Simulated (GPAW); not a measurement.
Computed results, one entry a study.

**Alpha-In2Se3 ferroelectric layer monolayer: simulated STM images**

The cell holds 5 atoms: 3 Se and 2 In. Its edges and angles: a = 4.095 Å, b = 4.095 Å, c = 24.788 Å, α = 90.0°, β = 90.0°, γ = 120.0°. Vacuum lies along c.

```xyz
5
Lattice="4.0952 0.0000 0.0000 -2.0476 3.5466 0.0000 0.0000 0.0000 24.7881" Properties=species:S:1:pos:R:3
Se    0.0000    0.0000    9.0000
In    0.0000    2.3644   10.2437
Se    0.0000    2.3644   12.7889
In    2.0476    1.1822   14.4683
Se    0.0000    0.0000   15.7881
```

* method: GPAW, PAW setups; slab in vacuum (and 1 further level or step)
* program: GPAW 26.7.0
* settings of one run: mode pw, cutoff 400 eV, PBE, k mesh (9, 9), fermi-dirac smearing, smearing width 0.05 eV, nbands 160, dipole on, probe 6.8 Å, height 4 Å, vac 9 Å, STM (-2, -1, 1.5) V
* cost: 2 runs, 15 min in all on 1 thread of INTEL XEON PLATINUM 8581C at 2.30GHz (Emerald Rapids), shared host (the runs of this entry)
* notes: The levels nearest the Fermi level on the mesh lie 0.776 eV apart, so the slab is gapped there: the smearing puts the Fermi level inside the gap, and from either face the ionisation energy is the work function plus 0.45 eV. Both are Kohn-Sham levels on the mesh, and semilocal gaps are too small, so the affinity tends to come out too large and the ionisation energy too small. The images are of Tersoff-Hamann type: an s-wave tip, no tip-sample forces, heights closer than in a microscope. The relaxation of atoms and cell ran in a fully periodic cell without the dipole layer, so the atoms of this polar layer felt a small spurious field. The layer’s cell and atoms come from the relaxation; spin-orbit coupling and temperature are left out.
* work function, upper and lower face (Fermi level placed in the gap by the smearing): 5.910 and 4.726 eV
* ionisation energy from the upper face (highest filled level on the mesh): 6.36 eV
* electron affinity from the upper face (lowest empty Kohn-Sham level on the mesh): 5.59 eV
* dipole along the normal: -0.0946 e Å
* corrugation at -2 V: 0.380 Å
* corrugation at -1 V: 0.410 Å
* corrugation at 1.5 V: 0.159 Å

The corrugation at constant current is largest at -1 V, where the tip height varies by 0.41 Å over the cell. Negative sample bias images filled states, positive bias empty ones. The two faces differ by 1.2 eV, the step that the slab's dipole makes (e p/(ε0 A) gives 1.2 eV), so the dipole layer is needed.

[Logs are printed without paths, hosts, clocks, repeated set-up lines and the standing remarks that a program may print on its own settings, such as how far it seeks lower states.]

[Hosts, paths, dates, database ids (printed as entryN), source tags and the programs' standing remarks are cut or masked in the printed files.]
